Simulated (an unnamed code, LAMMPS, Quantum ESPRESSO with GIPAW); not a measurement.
# Melt-quench, DFT and GIPAW on a model aluminophosphate glass

Wanted: shieldings and quadrupolar couplings for each kind of site. The system is an aluminophosphate glass of 49 atoms, P8Al6Ca3O32.

## Step 1: Making the glass

A disordered network takes many picoseconds of dynamics to form, which is cheap only with a classical potential.

4 P2O5, 3 Al2O3 and 3 CaO are placed at random in a cube, melted at 2600 K and cooled at 20 K/ps under a pair potential with partial charges, then annealed from 600 K and put through a short minimisation. The parameters are a working set for making starting structures, not a validated force field for this composition.

glass.data reads:

```
glass

49 atoms
4 atom types

0 8.6890 xlo xhi
0 8.6890 ylo yhi
0 8.6890 zlo zhi

Masses

1 30.974 # P
2 26.982 # Al
3 40.078 # Ca
4 15.999 # O

Atoms # charge

1 1 3.0000 6.2517 0.6571 5.7078
2 1 3.0000 4.3586 2.5017 0.7338
3 1 3.0000 4.7051 6.4219 5.6103
4 1 3.0000 0.0898 1.6941 7.8024
5 1 3.0000 0.5601 8.0493 5.1802
6 1 3.0000 0.8402 3.1792 3.0639
7 1 3.0000 6.9938 5.6942 6.1482
8 1 3.0000 7.3799 2.0534 5.1694
9 2 1.8000 5.7953 2.6762 2.2094
10 2 1.8000 3.8013 2.3264 7.7351
11 2 1.8000 8.2881 4.4961 3.3196
12 2 1.8000 3.3662 7.2506 2.8061
13 2 1.8000 1.8698 7.5585 6.5843
14 2 1.8000 2.2098 4.2785 8.2416
15 3 1.2000 3.9998 0.0124 8.5363
16 3 1.2000 1.1072 1.1921 4.5916
17 3 1.2000 2.4558 1.6215 1.5892
18 4 -1.2000 6.1249 8.4882 0.7445
19 4 -1.2000 6.3277 5.8558 0.9925
20 4 -1.2000 2.1595 4.5365 3.7449
21 4 -1.2000 8.6069 2.0874 1.8414
22 4 -1.2000 8.4183 7.1766 6.5614
23 4 -1.2000 0.3698 5.3340 0.5824
24 4 -1.2000 2.8399 1.6880 3.3946
[... 22 lines left out ...]
47 4 -1.2000 2.3116 5.4974 6.0034
48 4 -1.2000 5.7256 7.7398 4.5100
49 4 -1.2000 8.0426 5.9542 4.4926
```

in.glass reads:

```
units metal
atom_style charge
boundary p p p
read_data glass.data
pair_style hybrid/overlay coul/dsf 0.25 8.0 pedone 5.5
pair_coeff * * coul/dsf
pair_coeff 1 1 pedone 0 1 1 20 # P-P
pair_coeff 1 2 pedone 0 1 1 20 # P-Al
pair_coeff 1 3 pedone 0 1 1 20 # P-Ca
pair_coeff 1 4 pedone 0.831326 2.585833 1.80079 1 # P-O
pair_coeff 2 2 pedone 0 1 1 20 # Al-Al
pair_coeff 2 3 pedone 0 1 1 20 # Al-Ca
pair_coeff 2 4 pedone 0.361581 1.900442 2.164818 0.9 # Al-O
pair_coeff 3 3 pedone 0 1 1 20 # Ca-Ca
pair_coeff 3 4 pedone 0.030211 2.241334 2.923245 5 # Ca-O
pair_coeff 4 4 pedone 0.042395 1.379316 3.618701 22 # O-O
neigh_modify every 1 delay 0 check yes one 4000
minimize 1e-6 1e-6 300 3000
reset_timestep 0
timestep 0.001
velocity all create 2600 4087 mom yes rot yes
thermo_style custom step temp pe press vol density
thermo 5000
fix 1 all nvt temp 2600 2600 0.1
run 20000
unfix 1
timestep 0.002
thermo 4791
dump 1 all custom 11500 quench.dump id type xs ys zs
dump_modify 1 sort id
fix 2 all nvt temp 2600 300 0.1
run 57500
unfix 2
undump 1
thermo 2500
fix 3 all npt temp 600 300 0.1 iso 1.0 1.0 1.0
run 15000
unfix 3
fix 4 all box/relax iso 0.0
minimize 1e-10 1e-8 2000 20000
write_dump all custom final.dump id type xs ys zs modify sort id
```

Run with:

```console
lmp -in in.glass -log none -nocite
```

Numbers of over 12 decimals in the logs are rounded to 6 here.

What it wrote:

```text
LAMMPS
  orthogonal box = (0 0 0) to (8.689 8.689 8.689)
  49 atoms
   Step          Temp          E_pair         E_mol          TotEng         Press
         0   0             -255.17301      0             -255.17301      501483.1
       148   0             -883.05279      0             -883.05279      28016.998
148 steps with 49 atoms
Minimization stats:
  Stopping criterion = energy tolerance
  Energy initial, next-to-last, final =
      -255.17301380707  -883.052423370153  -883.052793396082
   Step          Temp          PotEng         Press          Volume        Density
         0   2600          -883.05279      54282.695      656.00839      2.637302
      5000   2418.5872     -877.76959      37066.777      656.00839      2.637302
     10000   2496.4996     -868.12243      26168.387      656.00839      2.637302
     15000   2592.6226     -871.06665      37984.03       656.00839      2.637302
     20000   2578.8948     -875.2399       26717.892      656.00839      2.637302
20000 steps with 49 atoms
   Step          Temp          PotEng         Press          Volume        Density
     20000   2578.8948     -875.2399       26717.892      656.00839      2.637302
     23955   2589.08       -878.64522      13223.871      656.00839      2.637302
     28746   2316.0069     -876.45238      21583.426      656.00839      2.637302
     33537   1792.965      -880.54336     -26724.557      656.00839      2.637302
     38328   1749.3802     -882.27159     -5643.273       656.00839      2.637302
     43119   2241.7437     -884.33925      42734.305      656.00839      2.637302
     47910   1574.1519     -882.76152      1595.3478      656.00839      2.637302
     52701   1230.71       -885.1395       12812.961      656.00839      2.637302
     57492   1240.326      -885.65769      17414.054      656.00839      2.637302
     62283   1031.4419     -886.63962     -26144.356      656.00839      2.637302
     67074   579.52181     -889.76625      13813.834      656.00839      2.637302
     71865   534.76442     -890.52654      4941.0395      656.00839      2.637302
     76656   298.4633      -891.79191      5638.9731      656.00839      2.637302
     77500   424.72848     -892.24495      2886.4015      656.00839      2.637302
57500 steps with 49 atoms
   Step          Temp          PotEng         Press          Volume        Density
     77500   424.72848     -892.24495      2886.4015      656.00839      2.637302
     80000   490.5754      -890.20385     -11282.461      663.09674      2.6091099
     82500   511.04329     -890.40394     -19773.844      685.34428      2.5244134
     85000   491.92561     -890.71032      4621.6868      656.99482      2.6333423
     87500   341.71363     -891.29454     -7094.3367      664.15707      2.6049444
     90000   309.14579     -891.93694     -13931.792      661.33371      2.6160654
     92500   257.7844      -891.84361     -14187.483      653.75247      2.6464026
15000 steps with 49 atoms
WARNING: Energy due to 1 extra global DOFs will be included in minimizer energies
   Step          Temp          PotEng         Press          Volume        Density
     92500   257.7844      -891.84361     -14187.483      653.75247      2.6464026
     92621   257.7844      -893.41933      2923.9117      645.85614      2.6787579
121 steps with 49 atoms
Minimization stats:
  Stopping criterion = linesearch alpha is zero
  Energy initial, next-to-last, final =
     -891.843612448084  -893.419325722612  -893.419325722612
```

## Step 2: DFT relaxation

Shieldings move by ppm for hundredths of an ångström, so the atoms must first be relaxed by DFT. Cell and atoms are free.

This step: DFT, PBEsol, plane waves, PAW, scalar-relativistic, relaxation; PAW set soft_1 (unnamed code).

input.yaml reads:

```yaml
crystal:
  lattice:
    - [8.6439437063, 0.0, 0.0]
    - [0.0, 8.6439437063, 0.0]
    - [0.0, 0.0, 8.6439437063]
  atoms:
    - { symbol: P, position: [0.471746, 0.943123, 0.569824] }
    - { symbol: P, position: [0.503936, 0.156403, 0.084793] }
    - { symbol: P, position: [0.326341, 0.427657, 0.544383] }
    - { symbol: P, position: [0.093013, 0.82779, 0.112206] }
    - { symbol: P, position: [0.964952, 0.24863, 0.477977] }
    - { symbol: P, position: [0.531367, 0.603264, 0.966181] }
    - { symbol: P, position: [0.967717, 0.358408, 0.990966] }
    - { symbol: P, position: [0.692025, 0.700998, 0.456301] }
    - { symbol: Al, position: [0.715974, 0.382743, 0.270684] }
    - { symbol: Al, position: [0.244355, 0.49024, 0.174504] }
    - { symbol: Al, position: [0.732439, 0.864035, 0.144843] }
    - { symbol: Al, position: [0.971574, 0.578442, 0.678337] }
    - { symbol: Al, position: [0.251708, 0.759868, 0.777355] }
    - { symbol: Al, position: [0.240561, 0.076552, 0.316668] }
    - { symbol: Ca, position: [0.860926, 0.945499, 0.761968] }
    - { symbol: Ca, position: [0.692002, 0.282491, 0.728341] }
    - { symbol: Ca, position: [0.229375, 0.133132, 0.827344] }
    - { symbol: O, position: [0.477549, 0.207408, 0.920104] }
    - { symbol: O, position: [0.131366, 0.362399, 0.058214] }
    - { symbol: O, position: [0.748028, 0.828223, 0.345663] }
    - { symbol: O, position: [0.626795, 0.715683, 0.062963] }
    - { symbol: O, position: [0.807569, 0.255403, 0.397567] }
    - { symbol: O, position: [0.132652, 0.658832, 0.141491] }
    - { symbol: O, position: [0.434198, 0.699442, 0.854973] }
    - { symbol: O, position: [0.133588, 0.912124, 0.261076] }
    - { symbol: O, position: [0.799796, 0.671424, 0.591182] }
    - { symbol: O, position: [0.411026, 0.52728, 0.070602] }
    - { symbol: O, position: [0.930411, 0.197345, 0.930878] }
    - { symbol: O, position: [0.921924, 0.850813, 0.074071] }
    - { symbol: O, position: [0.345354, 0.115151, 0.148916] }
    - { symbol: O, position: [0.857935, 0.402412, 0.120685] }
    - { symbol: O, position: [0.258942, 0.274003, 0.597638] }
    - { symbol: O, position: [0.499331, 0.41455, 0.564182] }
    - { symbol: O, position: [0.542986, 0.781496, 0.521092] }
    - { symbol: O, position: [0.618528, 0.021585, 0.089291] }
    - { symbol: O, position: [0.054734, 0.75151, 0.736766] }
    - { symbol: O, position: [0.952462, 0.13426, 0.608381] }
    - { symbol: O, position: [0.571324, 0.278592, 0.190429] }
    - { symbol: O, position: [0.639786, 0.494087, 0.886628] }
    - { symbol: O, position: [0.33243, 0.919191, 0.67388] }
    - { symbol: O, position: [0.189404, 0.881856, 0.974783] }
    - { symbol: O, position: [0.976867, 0.414229, 0.54312] }
    - { symbol: O, position: [0.285398, 0.461057, 0.373375] }
    - { symbol: O, position: [0.603753, 0.025061, 0.649107] }
    - { symbol: O, position: [0.967966, 0.465042, 0.850022] }
    - { symbol: O, position: [0.084592, 0.198082, 0.359842] }
    - { symbol: O, position: [0.259236, 0.557318, 0.644407] }
    - { symbol: O, position: [0.407165, 0.017934, 0.425506] }
    - { symbol: O, position: [0.683186, 0.559583, 0.35478] }
  symmetry: { detect: false }
kpoints:
  mp_grid: { grid: [2, 2, 2] }
scf:
  occupations: { method: fermi_dirac, width: 0.05 }
hamiltonian:
  xc: pbesol
  pseudopotentials: { kind: paw, paw: { folder: soft_1 }, xc_functional: pbe }
output:
  forces: true
  stress: true
relax:
  f_tol: 0.04
  max_steps: 160
  escape_saddle: false
  cell: { stress_tol: 0.4, fix: [] }
```

Run with:

```console
dft run input.yaml --threads 4 --pin off --max-ram 14336MiB --backend cpu --events-out ev --progress --plain --runs-dir out
```

What it wrote:

```text
Engine: dft, aarch64-unknown-linux-gnu
Pseudopotentials: kind: paw
Pseudopotential: P, paw, valence charge 5, recommended cutoff 420 eV (normal), soft_1/P.paw
Pseudopotential: Al, paw, valence charge 3, recommended cutoff 420 eV (normal), soft_1/Al.paw
Pseudopotential: Ca, paw, valence charge 10, recommended cutoff 420 eV (normal), soft_1/Ca.paw
Pseudopotential: O, paw, valence charge 6, recommended cutoff 420 eV (normal), soft_1/O.paw
Functional definition: PBEsol
  exchange = pbesol_x
  correlation = pbesol_c
Crystal: 49 atoms, lattice volume = 645.856 Å³
Basis set: ecut = 420 eV, 12557 PW (Γ), exchange–correlation on 120×120×120 points (8 copies of the dense FFT grid, shifted against one another)
Bands: 189, of which v1, the nominal top of the filled ones, is band 140 counted from 1 (139 counted from 0)
Symmetry: 1 space group operations
k-points: 8
Non-local potential: P, projectors of the file, l = 0: 2, l = 1: 2, l = 2: 1
Non-local potential: Al, projectors of the file, l = 0: 2, l = 1: 2, l = 2: 1
Non-local potential: Ca, projectors of the file, l = 0: 3, l = 1: 2, l = 2: 2
Non-local potential: O, projectors of the file, l = 0: 2, l = 1: 2, l = 2: 1
PAW form: soft (Blöchl's): semilocal exchange-correlation on the pseudo side does not see the compensation charge
PAW frozen core: P, regenerated for the run's functional, and the local potential with it (the file was generated under x = pbe(κ = 0.804, μ = 0.219515), c = pbe(β = 0.066725))
PAW frozen core: Al, regenerated for the run's functional, and the local potential with it (the file was generated under x = pbe(κ = 0.804, μ = 0.219515), c = pbe(β = 0.066725))
PAW frozen core: Ca, regenerated for the run's functional, and the local potential with it (the file was generated under x = pbe(κ = 0.804, μ = 0.219515), c = pbe(β = 0.066725))
PAW frozen core: O, regenerated for the run's functional, and the local potential with it (the file was generated under x = pbe(κ = 0.804, μ = 0.219515), c = pbe(β = 0.066725))
PAW one-centre angular grid: P, 110 points (default); XC on 64 Gauss nodes
PAW one-centre angular grid: Al, 110 points (default); XC on 64 Gauss nodes
PAW one-centre angular grid: Ca, 110 points (default); XC on 64 Gauss nodes
PAW one-centre angular grid: O, 110 points (default); XC on 64 Gauss nodes
Initial density: superposition of atomic densities (chi_scale 0.1, normalization cell, long waves kept (reshape's long-wave potential 0.89 eV rms))
Initial wavefunctions: pseudopotential atomic-orbital guess
Functional: x = pbesol(κ = 0.804, μ = 0.123457), c = pbesol(β = 0.046)
SCF iter   1: F=—  HF=-32470.451934 eV  |F-HF|=—  |Δ(HF+E_count)|=         —  Δρ=1.04e-1  dr2=9.99e1  ethr=3.10e-3  ⟨swp⟩=9.5  Hψ=9280  notcnv=0  defer=261
preconditioner: auto → LDOS  [metal: Δε(μ)=0.047 eV  Ē_g=14.124 eV  σ=0.050 eV  W_gap=0.23  n_scr=146 (ndim 8)  ℏωp=23.4 eV  f_vac=0.044  D(μ)=17.46/eV (n_scr^D=122)  β→1.0]
SCF iter   2: F=—  HF=-32467.564769 eV  |F-HF|=—  |Δ(HF+E_count)|=    2.89e0  Δρ=1.37e-1  dr2=9.21e1  ethr=3.10e-3  ⟨swp⟩=5.4  Hψ=4543  notcnv=0  defer=287
preconditioner: auto → Resta (q_TF=auto, 2.374 Å⁻¹)  ε∞=3.6  [insulator: Δε(μ)=1.292 eV  Ē_g=15.121 eV  σ=0.050 eV  W_gap=1.00  n_scr=146 (ndim 8)  ℏωp=24.2 eV  f_vac=0.131  D(μ)=0.00/eV (n_scr^D=0)  ε∞_Penn≈3.6  β→0.5]
SCF iter   3: F=—  HF=-32441.843769 eV  |F-HF|=—  |Δ(HF+E_count)|=    2.57e1  Δρ=2.01e-2  dr2=2.90e0  ethr=3.10e-3  ⟨swp⟩=5.0  Hψ=3649  notcnv=0  defer=300
SCF iter   4: F=—  HF=-32441.345110 eV  |F-HF|=—  |Δ(HF+E_count)|=   4.99e-1  Δρ=8.88e-3  dr2=5.84e-1  ethr=1.04e-3  ⟨swp⟩=3.0  Hψ=2617  notcnv=0  defer=345
SCF iter   5: F=—  HF=-32441.277835 eV  |F-HF|=—  |Δ(HF+E_count)|=   6.73e-2  Δρ=3.84e-3  dr2=1.07e-1  ethr=2.09e-4  ⟨swp⟩=4.8  Hψ=2254  notcnv=0  defer=345
[...]
E_kinetic    = 6999.914269
  E_local      = -18115.241368  (includes V_loc(G=0)·N_el)
  E_nonlocal   = 2256.832571
  E_hartree    = 6628.039001
  E_xc         = -3474.105213
  E_vxc        = -4079.938474  (∫ρ·V_xc dr)
  E_paw        = -14659.768263  (= ΣΔE_a)
  E_vpaw       = -1711.752524  (= ΣTr[D̂ρ^β])
  E_aug_tail   = 0.025195  (compensation charges beyond the density's cutoff)
  E_ewald      = -12083.047239
  E_core_change = 1.969200  (= ΣΔE_core)
  E_smearing   = -0.000000  (= −TS)
  E_closure    = 0.000000  (closes the sum)
  Σ components = -32445.381849   (vs F -32445.381849, Δ=0.00e0)
--- Forces (eV/Å), atoms counted from 1 ---
  atom   1  P     -0.01696205    -0.00006313    -0.01999421
  atom   2  P     -0.00176691     0.00823275    -0.00807658
  atom   3  P      0.00201925     0.00599095     0.00975497
  atom   4  P      0.00147994    -0.00046816     0.00570330
  atom   5  P      0.00554861     0.00490553    -0.02911318
  atom   6  P      0.00415342    -0.00791930    -0.01037627
  atom   7  P      0.00176963    -0.02840428    -0.00329424
  atom   8  P      0.00019477     0.00785278    -0.01247000
  atom   9  Al    -0.00857905    -0.00072840    -0.01000813
  atom  10  Al    -0.00973635     0.00330366     0.00548084
  atom  11  Al    -0.00436970     0.00684938    -0.00042362
  atom  12  Al     0.00478978     0.01441765    -0.00456931
  atom  13  Al    -0.00134871     0.00174926    -0.00134443
  atom  14  Al    -0.01126032    -0.00084922    -0.00018987
[...]
atom  45  O     -0.00604764     0.00093847     0.00087205
  atom  46  O      0.00725298    -0.00054386     0.01246578
  atom  47  O      0.00271165    -0.01320670    -0.00067664
  atom  48  O      0.01225135    -0.00771835     0.00732001
  atom  49  O      0.00251487    -0.00620839     0.00171174
  max |Σ_I F_I| component: 3.31e-5 eV/Å
--- Stress (GPa, compression-positive) ---
       -0.005114       0.046879       0.004105
        0.046878       0.037100       0.008316
        0.004106       0.008312      -0.004024
  P = ⅓ Tr σ = 0.0093 GPa (0.093 kbar)
--- Relaxed structure (44 steps of the walk, 37 accepted, 2 SCFs on fresh bases) ---
  F+E_penalty+E_count = -32445.38184886 eV   max|allowed force component| = 2.911e-2 eV/Å   (the final SCF, on the basis selected at the relaxed cell)
  cell:  # Å, volume = 625.4281 Å³
    - [8.336778, 0.469430, -0.026255]
    - [0.469430, 9.069755, 0.210512]
    - [-0.026255, 0.210512, 8.300716]
  atoms:
    - { symbol: P, position: [0.453793, 0.902243, 0.552047] }
    - { symbol: P, position: [0.519871, 0.174916, 0.094259] }
    - { symbol: P, position: [0.328987, 0.414604, 0.561201] }
    - { symbol: P, position: [0.084330, 0.829362, 0.094242] }
    - { symbol: P, position: [0.934923, 0.251844, 0.484942] }
    - { symbol: P, position: [0.520871, 0.639913, 1.004727] }
    - { symbol: P, position: [1.029616, 0.355306, 0.983353] }
    - { symbol: P, position: [0.690930, 0.678247, 0.440891] }
    - { symbol: Al, position: [0.720024, 0.396994, 0.212452] }
    - { symbol: Al, position: [0.242589, 0.523339, 0.192917] }
    - { symbol: Al, position: [0.728804, 0.871926, 0.151123] }
    - { symbol: Al, position: [0.991120, 0.556941, 0.658588] }
    - { symbol: Al, position: [0.232914, 0.723080, 0.764092] }
    - { symbol: Al, position: [0.230811, 0.075096, 0.290564] }
    - { symbol: Ca, position: [0.845341, 0.933354, 0.736648] }
    - { symbol: Ca, position: [0.687304, 0.365324, 0.763824] }
    - { symbol: Ca, position: [0.292663, 0.100666, 0.831800] }
    - { symbol: O, position: [0.538941, 0.197236, 0.910895] }
    - { symbol: O, position: [0.188510, 0.419319, 0.030796] }
    - { symbol: O, position: [0.766996, 0.808351, 0.353871] }
    - { symbol: O, position: [0.601746, 0.784143, 0.027371] }
    - { symbol: O, position: [0.784356, 0.266492, 0.376914] }
    - { symbol: O, position: [0.084579, 0.672617, 0.172101] }
    - { symbol: O, position: [0.430334, 0.649554, 0.843016] }
    - { symbol: O, position: [0.129621, 0.931024, 0.223603] }
    - { symbol: O, position: [0.774734, 0.634090, 0.601871] }
    - { symbol: O, position: [0.404503, 0.624147, 0.145104] }
    - { symbol: O, position: [1.063982, 0.195003, 0.940632] }
    - { symbol: O, position: [0.906339, 0.878542, 0.035172] }
    - { symbol: O, position: [0.346550, 0.127229, 0.119470] }
    - { symbol: O, position: [0.913915, 0.370554, 0.125167] }
[...]
- { symbol: O, position: [0.946677, 0.450965, 0.838362] }
    - { symbol: O, position: [0.081376, 0.172601, 0.398162] }
    - { symbol: O, position: [0.219132, 0.546890, 0.644854] }
    - { symbol: O, position: [0.401638, 0.00700018, 0.408438] }
    - { symbol: O, position: [0.682572, 0.559246, 0.323358] }
[key lines of the parts left out:]
SCF converged after 4 iterations
Free energy (F): -32445.381849 eV
Fermi energy:    6.264712 eV
```

Elapsed: 16 min, on 4 threads of Arm Neoverse V1, shared host; peak memory 2.8 GiB.

[end of part 1 of 3]

[Banner, clock, file and message-heading lines were taken out of the pw.x and gipaw.x logs.]

[Logs are printed without paths, hosts, clocks, repeated set-up lines and the standing remarks that a program may print on its own settings, such as how far it seeks lower states.]

[Hosts, paths, dates, database ids (printed as entryN), source tags and the programs' standing remarks are cut or masked in the printed files.]

[Where a shifted k mesh is named, it is that of the shielding runs; field gradients and relaxations by the unnamed code can have run on the unshifted mesh.]

[This study's Quantum ESPRESSO runs used a patched development version (8.0dev).]
